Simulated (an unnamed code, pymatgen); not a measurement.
# What cell gives these lines?

Radiation: neutrons of λ = 1 Å. One phase. Its formula is Cu2Au. Its calculated density is 12.08 g/cm³.

Calculated pattern (pymatgen): kinematic powder neutron diffraction, constant wavelength, bound coherent scattering lengths of natural elements, Lorentz factor 1/(sin² θ cos θ), nuclear scattering alone, isotropic B of 1.1 Å² (Au) and 1.25 Å² (Cu). Listed are the 25 strongest lines between 0° and 60°.

```
2θ (°)      I
14.200    3.2
20.133    2.2
21.173    7.6
24.941  100.0
25.586   56.6
28.623   11.2
29.380   39.0
32.088   54.5
35.877    6.1
38.323    5.4
39.491   35.8
43.117   13.9
43.662   11.1
46.015   12.0
46.523   35.0
48.890   36.2
49.495    2.9
52.573    5.5
52.929    3.7
53.956    6.5
54.746   31.0
57.309   21.7
57.636    6.4
59.260    7.4
59.888   12.7
```

**Task.** Index the lines, give the cell and say what the absences tell of the space group.

A cell with tetragonal axes accounts for every line: 1/d² = (h² + k²)/a² + l²/c². Least squares over the listed lines gives 1/a² = 0.030553 and 1/c² = 0.033754 Å⁻².

| 2θ (°) | 1/d² obs | hkl | 1/d² calc |
| --- | --- | --- | --- |
| 14.200 | 0.06111 | 110 | 0.06111 |
| 20.133 | 0.12221 | 200 | 0.12221 |
| 21.173 | 0.13501 | 002 | 0.13502 |
| 24.941 | 0.18652 | 211 | 0.18652 |
| 25.586 | 0.19612 | 112 | 0.19612 |
| 28.623 | 0.24442 | 220 | 0.24443 |
| 29.380 | 0.25723 | 202 | 0.25723 |
| 32.088 | 0.30553 | 310 | 0.30553 |
| 35.877 | 0.37945 | 222 | 0.37944 |
| 38.323 | 0.43094 | 321 | 0.43095 |
| 39.491 | 0.45655 | 213 | 0.45655 |
| 43.117 | 0.54008 | 004 | 0.54007 |
| 43.662 | 0.55315 | 411 | 0.55316 |
| 46.015 | 0.61106 | 420 | 0.61106 |
| 46.523 | 0.62387 | 402 | 0.62387 |
| 48.890 | 0.68499 | 332 | 0.68497 |
| 49.495 | 0.70097 | 323 | 0.70098 |
| 52.573 | 0.78450 | 224 | 0.78449 |

(The table shows the first 18 lines; the rest index alike.) Cell: a = 5.7210 Å, c = 5.4430 Å; volume 178.1 Å³.

All indices obey h+k+l=2n, so the lattice is body-centred (I). Further conditions: 0kl: l=2n (conditions on zones mark glide planes, those on rows screw axes). Absences alone leave I4cm, I-4c2 and I4/mcm; intensities must choose among them.

Z = ρV/(1.6605 M) = 12.08 × 178.1/(1.6605 × 324.06) = 4.00, so Z = 4.

The pattern was computed from this structure, Cu2Au, I4/mcm (no. 140):

| site | atom | x | y | z |
| --- | --- | --- | --- | --- |
| 4a | Au | 0 | 0 | 3/4 |
| 8h | Cu | 0.1503 | 0.3497 | 1/2 |

The structure is made up (other elements in a known structure type) and was relaxed with DFT (PBEsol) in that symmetry; it need not be stable.

Measured cost of the runs behind these results (Cu2Au), all on 4 threads of Arm Neoverse V2, shared host:

| program | run | level | atoms | k-mesh | cutoff | wall time |
| --- | --- | --- | --- | --- | --- | --- |
| pymatgen | neutron powder pattern | – | – | – | – | 1.2 s |
| unnamed code | cell relaxation | PBEsol, spin-polarised | 6 | 8×8×8 | 420 eV | 1.8 min |

[Logs are printed without paths, hosts, clocks, repeated set-up lines and the standing remarks that a program may print on its own settings, such as how far it seeks lower states.]

[A formula made up here can match a known compound.]
